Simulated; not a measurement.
# What Pb2C (model cell, started as antifluorite) distorts into, part 2 of 3

Wanted: the energy along a soft mode of Pb2C (model cell, started as antifluorite) and the structure at the end.

DFT PBEsol, scalar-relativistic, plane waves, PAW; PAW set soft_1.

So far, highest frequency on the path or at a solved wavevector (cm⁻¹): step 2 (the dispersion) 234. Also lowest frequency on the path (cm⁻¹): step 2 -81.1.

The structure was built from a prototype and need not be the compound's stable phase.

**4. The mode frozen in, largest atomic shift 0.45 Å**

The atoms are moved along the unstable eigenvector, the largest shift by 0.45 Å, with the cell fixed.

Input file input.yaml:

```yaml
crystal:
  lattice:
    - [0.0, -3.244667677, -3.244667677]
    - [0.0, 3.244667677, -3.244667677]
    - [6.4893353541, 0.0, 0.0]
  atoms:
    - { symbol: C, position: [0.0, 0.0, 0.0] }
    - { symbol: C, position: [0.5, 0.5, 0.5] }
    - { symbol: Pb, position: [0.0, 0.5, 0.6806554562] }
    - { symbol: Pb, position: [0.5, 0.0, 0.3193445438] }
    - { symbol: Pb, position: [0.0, 0.5, 0.1806554562] }
    - { symbol: Pb, position: [0.5, 0.0, 0.8193445438] }
kpoints:
  mp_grid: { grid: [8, 8, 6] }
hamiltonian:
  xc: pbesol
  pseudopotentials: { kind: paw, paw: { folder: soft_1 }, xc_functional: pbe }
scf:
  occupations: { method: methfessel_paxton, width: 0.2 }
output:
  forces: true
  stress: true
  eigenvalues: true
```

The run is started by

```sh
$ dft run input.yaml --threads 4 --pin off --max-ram 10240MiB --backend cpu --events-out ev --progress --plain --runs-dir out
```

Numbers of over 12 decimals in the logs are rounded to 6 here.

The program printed:

```text
[...]
Crystal: 6 atoms, lattice volume = 136.638 Å³
Basis set: ecut = 420 eV, 2701 PW (Γ), exchange–correlation on 64×64×90 points (8 copies of the dense FFT grid, shifted against one another)
Bands: 39, of which v1, the nominal top of the filled ones, is band 32 counted from 1 (31 counted from 0)
Symmetry: 16 space group operations
[...]
k-points: 60 of 384
[...]
k-point 0: bands = [... 28 lower, 8.9856, 8.9856, 9.0596, 9.8549, 9.8803, 11.0687, 11.0687, 12.3842, ... 3 higher]
  k-point 1: bands = [... 28 lower, 8.7066, 8.7066, 9.0223, 9.9212, 10.6835, 11.3094, 11.3094, 12.2824, ... 3 higher]
  k-point 2: bands = [... 28 lower, 8.1396, 8.1396, 9.3791, 10.0333, 11.7620, 11.7620, 11.9609, 12.4003, ... 3 higher]
  k-point 59: bands = [... 28 lower, 10.1323, 10.1323, 10.1323, 10.1323, 11.1604, 11.1604, 11.4335, 11.4335, ... 3 higher]
[key lines of the parts left out:]
SCF converged after 8 iterations
Free energy (F): -47513.768444 eV
Fermi energy:    10.705063 eV
P = ⅓ Tr σ = 0.0591 GPa (0.591 kbar)
```

Run time: 5.1 s. Hardware: 4 threads of Arm Neoverse V2, shared host; peak memory 0.61 GiB; 19 s of CPU time.

This step gave:

| Item | Value |
| --- | --- |
| pressure | 0.05913 GPa |
| energy from the undistorted cell | -11.61 meV/atom |

The energy, extrapolated to zero smearing, is -11.61 meV/atom against the undistorted cell.

The run ends at a pressure of 0.06 GPa, with forces up to 0.029 eV/Å.

**5. Energy along the mode, all amplitudes (two of the runs are shown above)**

An imaginary frequency means negative curvature, so the energy should fall and then rise again as anharmonic terms take over.

Numbers from this step:

* depth at the lowest point sampled: 11.61 meV/atom
* largest atomic shift at that point: 0.45 Å

Table of energy from the parent by largest atomic shift:

```tsv
largest atomic shift (Å)	energy from the parent (meV/atom)
0.000	0
0.040	-0.222
0.080	-0.87
0.140	-2.53
0.220	-5.67
0.320	-9.95
0.450	-11.6
0.600	-2.51
```

Displacement at unit largest shift by atom:

```tsv
atom	x (Å)	y (Å)	z (Å)	size
C1	0.00	0.00	0.00	0.00
C2	0.00	0.00	0.00	0.00
Pb3	-1.00	0.00	0.00	1.00
Pb4	1.00	0.00	0.00	1.00
Pb5	-1.00	0.00	0.00	1.00
Pb6	1.00	0.00	0.00	1.00
```

The lowest of the steps tried is at 0.45 Å, 11.6 meV/atom below the parent; the bottom of the well need not coincide with a step.

**6. Relaxation from the frozen mode**

Starting from the lowest point found, all atoms and the cell are let go, so that strain and other modes of the same symmetry can join in.

input.yaml: that of step 4 with these lines changed.

```diff
@@ -23 +23,6 @@
   eigenvalues: true
+relax:
+  adjacent_minimum: "off"
+  f_tol: 0.002
+  max_steps: 120
+  cell: { stress_tol: 0.03 }
```

The program printed:

```text
[...]
Crystal: 6 atoms, lattice volume = 136.638 Å³
Basis set: ecut = 420 eV, 2701 PW (Γ), exchange–correlation on 64×64×90 points (8 copies of the dense FFT grid, shifted against one another)
Bands: 39, of which v1, the nominal top of the filled ones, is band 32 counted from 1 (31 counted from 0)
Symmetry: 16 space group operations
[...]
k-points: 60 of 384
[...]
SCF iter   1: F=—  HF=-47515.646437 eV  |F-HF|=—  |Δ(HF+E_count)|=         —  Δρ=5.67e-2  dr2=1.05e1  ethr=3.10e-3  ⟨swp⟩=7.0  Hψ=10211  notcnv=0
[...]
SCF iter   8: F=-47513.768444 eV  HF=-47513.768444 eV  |F-HF|=9.51e-9  |Δ(HF+E_count)|=   1.18e-7  S|Δr|=    0.00e0  Δρ=6.13e-6  dr2=3.27e-8  ethr=1.56e-10  ⟨swp⟩=11.8  Hψ=12703  notcnv=0
SCF 1 converged in 8 iterations: F = -47513.768444 eV  dr2 = 3.27e-8
[...]
relax step   1: F+E_penalty+E_count = -47513.76844421 eV  Δ(F+E_penalty+E_count) = +0.000e0 eV  max|allowed force component| = 2.865e-2 eV/Å  Δτ_max = 0.0000 Å  P = +0.059 GPa  Ω = 136.638 Å³  (8 SCF iters, dr2 threshold 1.00e-7 eV, accepted)
Crystal: 6 atoms, lattice volume = 136.952 Å³
Basis set: ecut = 420 eV, 2695 PW (Γ), exchange–correlation on 64×64×90 points (8 copies of the dense FFT grid, shifted against one another)
[...]
SCF iter   5: F=-47513.791865 eV  HF=-47513.791865 eV  |F-HF|=1.24e-8  |Δ(HF+E_count)|=   4.03e-7  S|Δr|=    0.00e0  Δρ=7.66e-6  dr2=1.04e-7  ethr=9.37e-10  ⟨swp⟩=6.8  Hψ=10105  notcnv=0
SCF 2 converged in 5 iterations: F = -47513.791865 eV  dr2 = 1.04e-7
[...]
relax step   2: F+E_penalty+E_count = -47513.79186541 eV  Δ(F+E_penalty+E_count) = -2.342e-2 eV  max|allowed force component| = 1.206e-1 eV/Å  Δτ_max = 0.0387 Å  P = -0.121 GPa  Ω = 136.952 Å³  energy of the carried Pulay correction = -1.201e-4 eV  (5 SCF iters, dr2 threshold 6.00e-7 eV, accepted)
Crystal: 6 atoms, lattice volume = 139.006 Å³
Basis set: ecut = 420 eV, 2735 PW (Γ), exchange–correlation on 64×64×90 points (8 copies of the dense FFT grid, shifted against one another)
[...]
SCF iter   6: F=-47513.811130 eV  HF=-47513.811130 eV  |F-HF|=1.33e-8  |Δ(HF+E_count)|=   2.85e-8  S|Δr|=    0.00e0  Δρ=4.83e-6  dr2=5.86e-8  ethr=9.37e-10  ⟨swp⟩=5.6  Hψ=8634  notcnv=0
SCF 3 converged in 6 iterations: F = -47513.811130 eV  dr2 = 5.86e-8
relax step   3: F+E_penalty+E_count = -47513.81112998 eV  Δ(F+E_penalty+E_count) = -1.926e-2 eV  max|allowed force component| = 6.639e-2 eV/Å  Δτ_max = 0.0679 Å  P = -0.962 GPa  Ω = 139.006 Å³  energy of the carried Pulay correction = -8.990e-4 eV  (6 SCF iters, dr2 threshold 6.00e-7 eV, accepted)
[... from here on, the SCF cycles and remarks between the steps are left out ...]
relax step   4: F+E_penalty+E_count = -47513.83194843 eV  Δ(F+E_penalty+E_count) = -2.082e-2 eV  max|allowed force component| = 9.298e-2 eV/Å  Δτ_max = 0.1335 Å  P = +0.244 GPa  Ω = 137.395 Å³  energy of the carried Pulay correction = -2.890e-4 eV  (6 SCF iters, dr2 threshold 6.00e-7 eV, accepted)
relax step   5: F+E_penalty+E_count = -47513.84994793 eV  Δ(F+E_penalty+E_count) = -1.800e-2 eV  max|allowed force component| = 1.829e-2 eV/Å  Δτ_max = 0.0310 Å  P = -0.056 GPa  Ω = 137.767 Å³  energy of the carried Pulay correction = -4.304e-4 eV  (5 SCF iters, dr2 threshold 6.00e-7 eV, accepted)
relax step   6: F+E_penalty+E_count = -47513.87169095 eV  Δ(F+E_penalty+E_count) = -2.174e-2 eV  max|allowed force component| = 2.303e-2 eV/Å  Δτ_max = 0.0254 Å  P = -0.105 GPa  Ω = 138.568 Å³  energy of the carried Pulay correction = -7.338e-4 eV  (5 SCF iters, dr2 threshold 6.00e-7 eV, accepted)
relax step   7: F+E_penalty+E_count = -47513.87827790 eV  Δ(F+E_penalty+E_count) = -6.587e-3 eV  max|allowed force component| = 1.321e-2 eV/Å  Δτ_max = 0.0187 Å  P = -0.002 GPa  Ω = 138.668 Å³  energy of the carried Pulay correction = -7.717e-4 eV  (6 SCF iters, dr2 threshold 9.31e-8 eV, accepted)
relax step   8: F+E_penalty+E_count = -47513.91697190 eV  Δ(F+E_penalty+E_count) = -3.869e-2 eV  max|allowed force component| = 8.571e-2 eV/Å  Δτ_max = 0.0516 Å  P = +0.203 GPa  Ω = 139.299 Å³  energy of the carried Pulay correction = -1.009e-3 eV  (6 SCF iters, dr2 threshold 4.27e-7 eV, accepted)
relax step   9: F+E_penalty+E_count = -47513.98860216 eV  Δ(F+E_penalty+E_count) = -7.163e-2 eV  max|allowed force component| = 1.031e-2 eV/Å  Δτ_max = 0.0036 Å  P = -0.142 GPa  Ω = 138.890 Å³  energy of the carried Pulay correction = -8.554e-4 eV  (6 SCF iters, dr2 threshold 6.00e-7 eV, accepted)
relax step  10: F+E_penalty+E_count = -47514.05563541 eV  Δ(F+E_penalty+E_count) = -6.703e-2 eV  max|allowed force component| = 2.175e-1 eV/Å  Δτ_max = 0.0405 Å  P = -0.186 GPa  Ω = 137.865 Å³  energy of the carried Pulay correction = -4.677e-4 eV  (6 SCF iters, dr2 threshold 6.00e-7 eV, accepted)
relax step  11: F+E_penalty+E_count = -47514.01535545 eV  Δ(F+E_penalty+E_count) = +4.028e-2 eV  max|allowed force component| = 5.734e-1 eV/Å  Δτ_max = 0.0678 Å  P = -1.887 GPa  Ω = 133.817 Å³  energy of the carried Pulay correction = +1.091e-3 eV  (6 SCF iters, dr2 threshold 6.00e-7 eV, rejected (line search))
relax step  12: F+E_penalty+E_count = -47514.10426217 eV  Δ(F+E_penalty+E_count) = -4.863e-2 eV  max|allowed force component| = 1.229e-1 eV/Å  Δτ_max = 0.0109 Å  P = +0.915 GPa  Ω = 133.079 Å³  energy of the carried Pulay correction = +1.381e-3 eV  (9 SCF iters, accepted)
relax step  13: F+E_penalty+E_count = -47514.09751844 eV  Δ(F+E_penalty+E_count) = +6.744e-3 eV  max|allowed force component| = 1.536e-1 eV/Å  Δτ_max = 0.0146 Å  P = -1.337 GPa  Ω = 134.465 Å³  energy of the carried Pulay correction = +8.387e-4 eV  (5 SCF iters, dr2 threshold 6.00e-7 eV, rejected (line search))
relax step  14: F+E_penalty+E_count = -47514.11088715 eV  Δ(F+E_penalty+E_count) = -6.625e-3 eV  max|allowed force component| = 3.060e-2 eV/Å  Δτ_max = 0.0104 Å  P = +0.053 GPa  Ω = 133.637 Å³  energy of the carried Pulay correction = +1.162e-3 eV  (8 SCF iters, accepted)
relax step  15: F+E_penalty+E_count = -47514.11142646 eV  Δ(F+E_penalty+E_count) = -5.393e-4 eV  max|allowed force component| = 5.820e-3 eV/Å  Δτ_max = 0.0044 Å  P = -0.055 GPa  Ω = 133.658 Å³  energy of the carried Pulay correction = +1.154e-3 eV  (5 SCF iters, dr2 threshold 1.19e-7 eV, accepted)
relax step  16: F+E_penalty+E_count = -47514.11149011 eV  Δ(F+E_penalty+E_count) = -6.365e-5 eV  max|allowed force component| = 7.177e-5 eV/Å  Δτ_max = 0.0008 Å  P = -0.005 GPa  Ω = 133.582 Å³  energy of the carried Pulay correction = +1.183e-3 eV  (3 SCF iters, dr2 threshold 2.17e-8 eV, accepted)
relax step  17: F+E_penalty+E_count = -47514.46651819 eV  Δ(F+E_penalty+E_count) = -3.550e-1 eV  max|allowed force component| = 5.640e-3 eV/Å  Δτ_max = 0.0000 Å  P = +2.945 GPa  Ω = 133.582 Å³  stress off target by 8.47e0 GPa  SCF on the basis re-selected at this cell (its energy is not comparable with the rows above)  (8 SCF iters)
relax step  18: F+E_penalty+E_count = -47514.60798492 eV  Δ(F+E_penalty+E_count) = -1.415e-1 eV  max|allowed force component| = 3.061e-2 eV/Å  Δτ_max = 0.0067 Å  P = +2.392 GPa  Ω = 134.427 Å³  energy of the carried Pulay correction = -3.461e-4 eV  (5 SCF iters, dr2 threshold 6.00e-7 eV, accepted)
relax step  19: F+E_penalty+E_count = -47514.80764955 eV  Δ(F+E_penalty+E_count) = -1.997e-1 eV  max|allowed force component| = 2.491e-2 eV/Å  Δτ_max = 0.0125 Å  P = +1.829 GPa  Ω = 135.444 Å³  energy of the carried Pulay correction = -7.531e-4 eV  (5 SCF iters, dr2 threshold 6.00e-7 eV, accepted)
relax step  20: F+E_penalty+E_count = -47515.02764651 eV  Δ(F+E_penalty+E_count) = -2.200e-1 eV  max|allowed force component| = 1.643e-2 eV/Å  Δτ_max = 0.0133 Å  P = +1.584 GPa  Ω = 135.845 Å³  energy of the carried Pulay correction = -8.871e-4 eV  (6 SCF iters, dr2 threshold 6.00e-7 eV, accepted)
relax step  21: F+E_penalty+E_count = -47515.19767509 eV  Δ(F+E_penalty+E_count) = -1.700e-1 eV  max|allowed force component| = 5.229e-3 eV/Å  Δτ_max = 0.0086 Å  P = +0.785 GPa  Ω = 137.258 Å³  energy of the carried Pulay correction = -1.450e-3 eV  (6 SCF iters, dr2 threshold 6.00e-7 eV, accepted)
relax step  22: F+E_penalty+E_count = -47515.31490479 eV  Δ(F+E_penalty+E_count) = -1.172e-1 eV  max|allowed force component| = 1.346e-1 eV/Å  Δτ_max = 0.0129 Å  P = +1.698 GPa  Ω = 135.544 Å³  energy of the carried Pulay correction = -6.845e-4 eV  (6 SCF iters, dr2 threshold 6.00e-7 eV, accepted)
relax step  23: F+E_penalty+E_count = -47515.36289577 eV  Δ(F+E_penalty+E_count) = -4.799e-2 eV  max|allowed force component| = 4.299e-2 eV/Å  Δτ_max = 0.0039 Å  P = +0.373 GPa  Ω = 137.655 Å³  energy of the carried Pulay correction = -1.543e-3 eV  (6 SCF iters, dr2 threshold 6.00e-7 eV, accepted)
relax step  24: F+E_penalty+E_count = -47515.36454066 eV  Δ(F+E_penalty+E_count) = -1.645e-3 eV  max|allowed force component| = 2.618e-2 eV/Å  Δτ_max = 0.0039 Å  P = -0.018 GPa  Ω = 138.803 Å³  energy of the carried Pulay correction = -2.021e-3 eV  (5 SCF iters, dr2 threshold 4.06e-7 eV, accepted)
relax step  25: F+E_penalty+E_count = -47515.36462104 eV  Δ(F+E_penalty+E_count) = -8.037e-5 eV  max|allowed force component| = 1.131e-4 eV/Å  Δτ_max = 0.0019 Å  P = -0.007 GPa  Ω = 138.961 Å³  energy of the carried Pulay correction = -2.087e-3 eV  (5 SCF iters, dr2 threshold 4.28e-8 eV, accepted)
relax step  26: F+E_penalty+E_count = -47515.41614768 eV  Δ(F+E_penalty+E_count) = -5.153e-2 eV  max|allowed force component| = 2.226e-3 eV/Å  Δτ_max = 0.0000 Å  P = +0.482 GPa  Ω = 138.961 Å³  stress off target by 1.37e0 GPa  SCF on the basis re-selected at this cell (its energy is not comparable with the rows above)  (8 SCF iters)
relax step  27: F+E_penalty+E_count = -47515.42763948 eV  Δ(F+E_penalty+E_count) = -1.149e-2 eV  max|allowed force component| = 1.067e-3 eV/Å  Δτ_max = 0.0090 Å  P = +0.075 GPa  Ω = 140.638 Å³  energy of the carried Pulay correction = -7.370e-4 eV  (6 SCF iters, dr2 threshold 6.00e-7 eV, accepted)
relax step  28: F+E_penalty+E_count = -47515.42816706 eV  Δ(F+E_penalty+E_count) = -5.276e-4 eV  max|allowed force component| = 4.950e-3 eV/Å  Δτ_max = 0.0027 Å  P = -0.038 GPa  Ω = 141.128 Å³  energy of the carried Pulay correction = -9.610e-4 eV  (5 SCF iters, dr2 threshold 2.45e-7 eV, accepted)
relax step  29: F+E_penalty+E_count = -47515.42823626 eV  Δ(F+E_penalty+E_count) = -6.920e-5 eV  max|allowed force component| = 1.002e-4 eV/Å  Δτ_max = 0.0002 Å  P = -0.001 GPa  Ω = 141.033 Å³  energy of the carried Pulay correction = -9.171e-4 eV  (5 SCF iters, dr2 threshold 1.52e-8 eV, accepted)
[...]
SCF iter   6: F=-47515.429275 eV  HF=-47515.429275 eV  |F-HF|=7.28e-12  |Δ(HF+E_count)|=  2.18e-11  S|Δr|=    0.00e0  Δρ=3.74e-8  dr2=2.85e-12  ethr=1.00e-12  ⟨swp⟩=6.2  Hψ=10928  notcnv=0
SCF 30 converged in 6 iterations: F = -47515.429275 eV  dr2 = 2.85e-12
relax step  30: F+E_penalty+E_count = -47515.42927531 eV  Δ(F+E_penalty+E_count) = -1.039e-3 eV  max|allowed force component| = 4.038e-5 eV/Å  Δτ_max = 0.0000 Å  P = -0.002 GPa  Ω = 141.033 Å³  stress off target by 7.13e-3 GPa  SCF on the basis re-selected at this cell (its energy is not comparable with the rows above)  (6 SCF iters)
[...]
SCF converged after 6 iterations
[...]
Free energy (F): -47515.429275 eV
[...]
Internal energy: -47515.430644 eV  (E = F + TS)
E sigma→0 (E₀):  -47515.429617 eV
Entropy (-TS):   0.001368 eV (0.228 meV/atom)
Fermi energy:    9.901015 eV
[...]
--- Forces (eV/Å), atoms counted from 1 ---
  atom   1  C      0.00000000     0.00000000    -0.00000000
  atom   2  C      0.00000000    -0.00000000    -0.00000000
  atom   3  Pb     0.00004038     0.00000000     0.00000000
  atom   4  Pb    -0.00004038     0.00000000     0.00000000
  atom   5  Pb     0.00004038     0.00000000     0.00000000
  atom   6  Pb    -0.00004038     0.00000000     0.00000000
  max |Σ_I F_I| component: 6.07e-18 eV/Å
--- Stress (GPa, compression-positive) ---
        0.007133      -0.000000       0.000000
       -0.000000      -0.006244       0.000000
        0.000000      -0.000000      -0.006244
  P = ⅓ Tr σ = -0.0018 GPa (-0.018 kbar)
--- Band table (eV; the first three rows and the last of 60) ---
  k-point 0: bands = [... 28 lower, 8.6359, 8.6359, 9.1559, 11.1975, 11.6256, 13.0181, 13.1538, 13.1538, ... 3 higher]
  k-point 1: bands = [... 28 lower, 8.6120, 8.6120, 9.3702, 11.0280, 11.7590, 12.7547, 13.2308, 13.2308, ... 3 higher]
  k-point 2: bands = [... 28 lower, 8.5533, 8.5533, 9.8169, 10.6958, 11.9833, 12.4744, 13.4317, 13.4317, ... 3 higher]
  k-point 59: bands = [... 28 lower, 8.2768, 8.2768, 8.5472, 8.5472, 8.5472, 8.5472, 9.4267, 9.4267, ... 3 higher]
--- Relaxed structure (27 steps of the walk, 25 accepted, 3 SCFs on fresh bases) ---
  F+E_penalty+E_count = -47515.42927531 eV   max|allowed force component| = 4.038e-5 eV/Å   (the final SCF, on the basis selected at the relaxed cell)
  cell:  # Å, volume = 141.0334 Å³
    - [0, -2.580649, -2.580649]
    - [0, 2.580649, -2.580649]
    - [10.588498, 0, 0.0]
  atoms:
    - { symbol: C, position: [0, 0, -1.5593615870287494e-19] }
    - { symbol: C, position: [0.500000, 0.500000, 0.500000] }
    - { symbol: Pb, position: [0.0, 0.500000, 0.631057] }
    - { symbol: Pb, position: [0.500000, 0.0, 0.368943] }
    - { symbol: Pb, position: [0.0, 0.500000, 0.131057] }
    - { symbol: Pb, position: [0.500000, 0.0, 0.868943] }
```

Elapsed: 2.5 min, on 4 threads; peak memory 0.67 GiB.

Step by step (22 of 30):

```tsv
step	energy less that of the first step (eV)	largest force component (eV/Å)	pressure (GPa)	volume (Å³)
1	0.0000	0.0286	0.06	136.64
2	-0.0234	0.1206	-0.12	136.95
4	-0.0635	0.0930	0.24	137.39
5	-0.0815	0.0183	-0.06	137.77
7	-0.1098	0.0132	0.00	138.67
8	-0.1485	0.0857	0.20	139.30
9	-0.2202	0.0103	-0.14	138.89
11	-0.2469	0.5734	-1.89	133.82
12	-0.3358	0.1229	0.92	133.08
13	-0.3291	0.1536	-1.34	134.46
15	-0.3430	0.0058	-0.05	133.66
16	-0.3430	0.0001	0.00	133.58
18	-0.8395	0.0306	2.39	134.43
19	-1.0392	0.0249	1.83	135.44
20	-1.2592	0.0164	1.58	135.84
22	-1.5465	0.1346	1.70	135.54
23	-1.5945	0.0430	0.37	137.65
24	-1.5961	0.0262	-0.02	138.80
26*	-1.6477	0.0022	0.48	138.96
27	-1.6592	0.0011	0.07	140.64
29	-1.6598	0.0001	0.00	141.03
30*	-1.6608	0.0000	0.00	141.03
```

Relaxation steps marked * repeat the geometry before them on a plane-wave basis chosen anew for their cell, so energy and pressure can jump there. Other such steps can lie between the rows shown. Relaxation steps 11, 13 were tried and not accepted.

The run keeps the 16 symmetry operations that it works with, so distortions that break them were not tested.

```tsv
cell as run	before	after	change
a (Å)	4.589	3.650	-20.5 %
b (Å)	4.589	3.650	-20.5 %
c (Å)	6.489	10.588	+63.2 %
volume (Å³/atom)	22.77	23.51	+3.2 %
```

The atoms that moved most (Å, as changes of fractional coordinates times the final cell):

```tsv
atom	dx	dy	dz	length
Pb3	-0.525	0.000	0.000	0.525
Pb6	0.525	0.000	0.000	0.525
Pb5	-0.525	0.000	0.000	0.525
Pb4	0.525	0.000	0.000	0.525
```

This step gave:

- pressure: -0.001785 GPa
- volume per atom: 23.51 Å³

The distorted start has space group P4_2/nmc; the relaxation ends in P4_2/nmc.

**7. The new phase in its own primitive cell**

The relaxed structure is symmetrised, reduced to its primitive cell and relaxed tightly, as its phonons need.

input.yaml, the sections that differ from step 6:

```yaml
crystal:
  lattice:
    - [3.6495883316, 0.0, 0.0]
    - [0.0, 3.6495883316, 0.0]
    - [0.0, 0.0, 10.5884980789]
  atoms:
    - { symbol: C, position: [0.0, 0.0, 0.0] }
    - { symbol: C, position: [0.5, 0.5, 0.5] }
    - { symbol: Pb, position: [0.0, 0.5, 0.6310574103] }
    - { symbol: Pb, position: [0.5, 0.0, 0.3689425897] }
    - { symbol: Pb, position: [0.0, 0.5, 0.1310574103] }
    - { symbol: Pb, position: [0.5, 0.0, 0.8689425897] }
kpoints:
  mp_grid: { grid: [10, 10, 4] }
relax:
  adjacent_minimum: "off"
  f_tol: 0.001
  max_steps: 60
  cell: { stress_tol: 0.01 }
# hamiltonian, scf, output: as in step 6
```

The program printed:

```text
[...]
Crystal: 6 atoms, lattice volume = 141.033 Å³
Basis set: ecut = 420 eV, 2795 PW (Γ), exchange–correlation on 50×50×144 points (8 copies of the dense FFT grid, shifted against one another)
Bands: 39, of which v1, the nominal top of the filled ones, is band 32 counted from 1 (31 counted from 0)
Symmetry: 16 space group operations
[...]
k-points: 63 of 400
[...]
cell:  # Å, volume = 140.9889 Å³
    - [3.661119, 0, 0.0]
    - [0, 3.661119, 0.0]
    - [0.0, 0.0, 10.518583]
  atoms:
    - { symbol: C, position: [0, 0, 0] }
    - { symbol: C, position: [0.5, 0.5, 0.5] }
    - { symbol: Pb, position: [0, 0.5, 0.631096] }
    - { symbol: Pb, position: [0.5, 0, 0.368904] }
    - { symbol: Pb, position: [0, 0.5, 0.131096] }
    - { symbol: Pb, position: [0.5, 0, 0.868904] }
[key lines of the parts left out:]
SCF converged after 7 iterations
Free energy (F): -47515.411634 eV
Fermi energy:    9.821065 eV
P = ⅓ Tr σ = -0.0015 GPa (-0.015 kbar)
```

Run time: 34 s. Hardware: 4 threads; peak memory 0.68 GiB; 2.2 min of CPU time.

The steps of the relaxation:

```tsv
step	energy less that of the first step (eV)	largest force component (eV/Å)	pressure (GPa)	volume (Å³)
1	0.0000	0.0387	-0.03	141.03
2	0.0011	0.0833	-0.07	141.89
3	-0.0015	0.0050	0.01	141.03
4	-0.0019	0.0080	0.02	140.82
5	-0.0018	0.0004	0.00	140.99
6*	-0.0018	0.0004	0.00	140.99
```

Relaxation steps marked * repeat the geometry before them on a plane-wave basis chosen anew for their cell, so energy and pressure can jump there. Relaxation step 2 was tried and not accepted.

Forces are held to the 16 operations that the run works with; a distortion that breaks them can't arise in this run.

```tsv
conventional cell, symmetrised	before	after	change
a (Å)	3.650	3.661	+0.3 %
b (Å)	3.650	3.661	+0.3 %
c (Å)	10.588	10.519	-0.7 %
volume (Å³/atom)	23.51	23.50	-0.0 %
```

This step gave:

```
pressure        : -0.001482 GPa
volume per atom : 23.50 Å³
```

The largest force component left is 0.40 meV/Å and the pressure is -0.001 GPa, within the tolerances set. The cell now holds 23.50 Å³/atom.

(Continued in part 3 of 3.)

[Logs are printed without paths, hosts, clocks, repeated set-up lines and the standing remarks that a program may print on its own settings, such as how far it seeks lower states.]

[Hosts, paths, dates, database ids (printed as entryN), source tags and the programs' standing remarks are cut or masked in the printed files.]
